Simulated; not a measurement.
Records of electronic-structure calculations.

### BaHfMgSn: relaxing a made-up structure

It takes space group Cmcm (No. 63, orthorhombic). Conventional cell: a = 3.579 Å, b = 24.120 Å, c = 5.231 Å, α = 90.00°, β = 90.00°, γ = 90.00°. Nearest to Hf lie 4 Hf at 2.92 to 3.58 Å and 1 Mg at 3.35 Å and 6 Ba at 3.56 to 3.63 Å. Nearest to Ba lie 4 Mg at 3.54 Å and 6 Hf at 3.56 to 3.63 Å and 2 Ba at 3.58 Å and 2 Sn at 3.66 Å. Nearest to Sn lie 4 Mg at 3.02 to 3.08 Å and 6 Sn at 3.27 to 3.58 Å and 2 Ba at 3.66 Å. Mg has 4 Sn at 3.02 to 3.08 Å and 1 Hf at 3.35 Å and 4 Ba at 3.54 Å and 2 Mg at 3.58 Å nearest. Farther neighbours are not listed.

| Property | Result |
| --- | --- |
| method | DFT, PBEsol, plane-wave PAW, files of the set soft_1, scalar-relativistic, no spin, cell and ions relaxed at zero pressure; PAW set soft_1 (and 1 further level or step) |
| program | unnamed code |
| settings of one run | cutoff 420 eV, 6×6×6 k-mesh, Fermi-Dirac occupations, smearing width 0.05 eV, PAW set soft 1 |
| cost | 2 runs, 4.3 min in all on 4 threads of Intel Xeon Platinum 8488C (Sapphire Rapids), shared host (the runs of this entry) |
| notes | Bands cross the Fermi level, so it is a metal or semimetal at this level. Spin-orbit coupling is left out, which can matter for elements this heavy. |
| space group, relaxed | Cmcm |
| conventional cell | a = 3.579, b = 24.120, c = 5.231 Å; α = 90.0°, β = 90.0°, γ = 90.0° |
| volume per atom | 28.22 Å³ (guess 29.36) |

BaHfMgSn relaxes to Cmcm with a = 3.579, b = 24.120 and c = 5.231 Å. The guessed volume was 4 % too large.

[Hosts, paths, dates, database ids (printed as entryN), source tags and the programs' standing remarks are cut or masked in the printed files.]
